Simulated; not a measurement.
Entries from a set of simulations; values are calculated unless marked as measured.

## Simulated STM of Pt(100)-(2x1)-Au surface alloy

The cell holds 8 atoms: 7 Pt and 1 Au. Its edges and angles: a = 5.544 Å, b = 2.772 Å, c = 23.180 Å, α = 90.0°, β = 90.0°, γ = 90.0°. Vacuum lies along c.

| Property | Result |
| --- | --- |
| method | plane-wave DFT, PBE-D3(BJ), built-in PAW; Tersoff-Hamann images (and 3 further levels or steps) |
| program | unnamed code |
| settings of one run | cutoff 420 eV, 12×22×1 k-mesh, Fermi-Dirac occupations, smearing width 0.05 eV, surface Pt(100)-(2x1)-Au surface alloy, biases (-0.2, -0.7, -1.5, 0.2, 0.7, 1.5) V, heights (3, 4.5) Å, PAW set soft 2 |
| cost | 6 runs, 14 min in all on 4 threads of Arm Neoverse V1, shared host (the runs of this entry) |
| notes | The program’s warnings: xc potential rough in thin density. The in-plane cell was held at the value typed in, not relaxed. Spin-orbit coupling is left out, which matters for the bands of elements this heavy. |
| work function | 5.48 eV |
| filled states, sample bias -0.2 V, setpoint the mean density at 3 Å | corrugation 0.21 Å, highest over Au |
| filled states, sample bias -0.2 V, setpoint the mean density at 4.5 Å | corrugation 0.098 Å, highest over Au |
| filled states, sample bias -0.7 V, setpoint the mean density at 3 Å | corrugation 0.18 Å, highest over Au |
| filled states, sample bias -0.7 V, setpoint the mean density at 4.5 Å | corrugation 0.059 Å, highest over Au |
| filled states, sample bias -1.5 V, setpoint the mean density at 3 Å | corrugation 0.17 Å, highest over Au |
| filled states, sample bias -1.5 V, setpoint the mean density at 4.5 Å | corrugation 0.061 Å, highest over Au |
| empty states, sample bias +0.2 V, setpoint the mean density at 3 Å | corrugation 0.17 Å, highest over Au |
| empty states, sample bias +0.2 V, setpoint the mean density at 4.5 Å | corrugation 0.057 Å, highest over Au |
| empty states, sample bias +0.7 V, setpoint the mean density at 3 Å | corrugation 0.21 Å, highest over Au |
| empty states, sample bias +0.7 V, setpoint the mean density at 4.5 Å | corrugation 0.083 Å, highest over Au |
| empty states, sample bias +1.5 V, setpoint the mean density at 3 Å | corrugation 0.26 Å, highest over Au |
| empty states, sample bias +1.5 V, setpoint the mean density at 4.5 Å | corrugation 0.14 Å, highest over Au |

The bright spots lie over Au in the filled states and over Au in the empty states, with corrugations from 0.057 to 0.26 Å. Between 3 and 5 Å the density falls as exp(−2κz) with κ from 1.15 to 1.33 Å⁻¹, so the current drops by a factor of 9.9 to 14 per ångström.

[Hosts, paths, dates, database ids (printed as entryN), source tags and the programs' standing remarks are cut or masked in the printed files.]
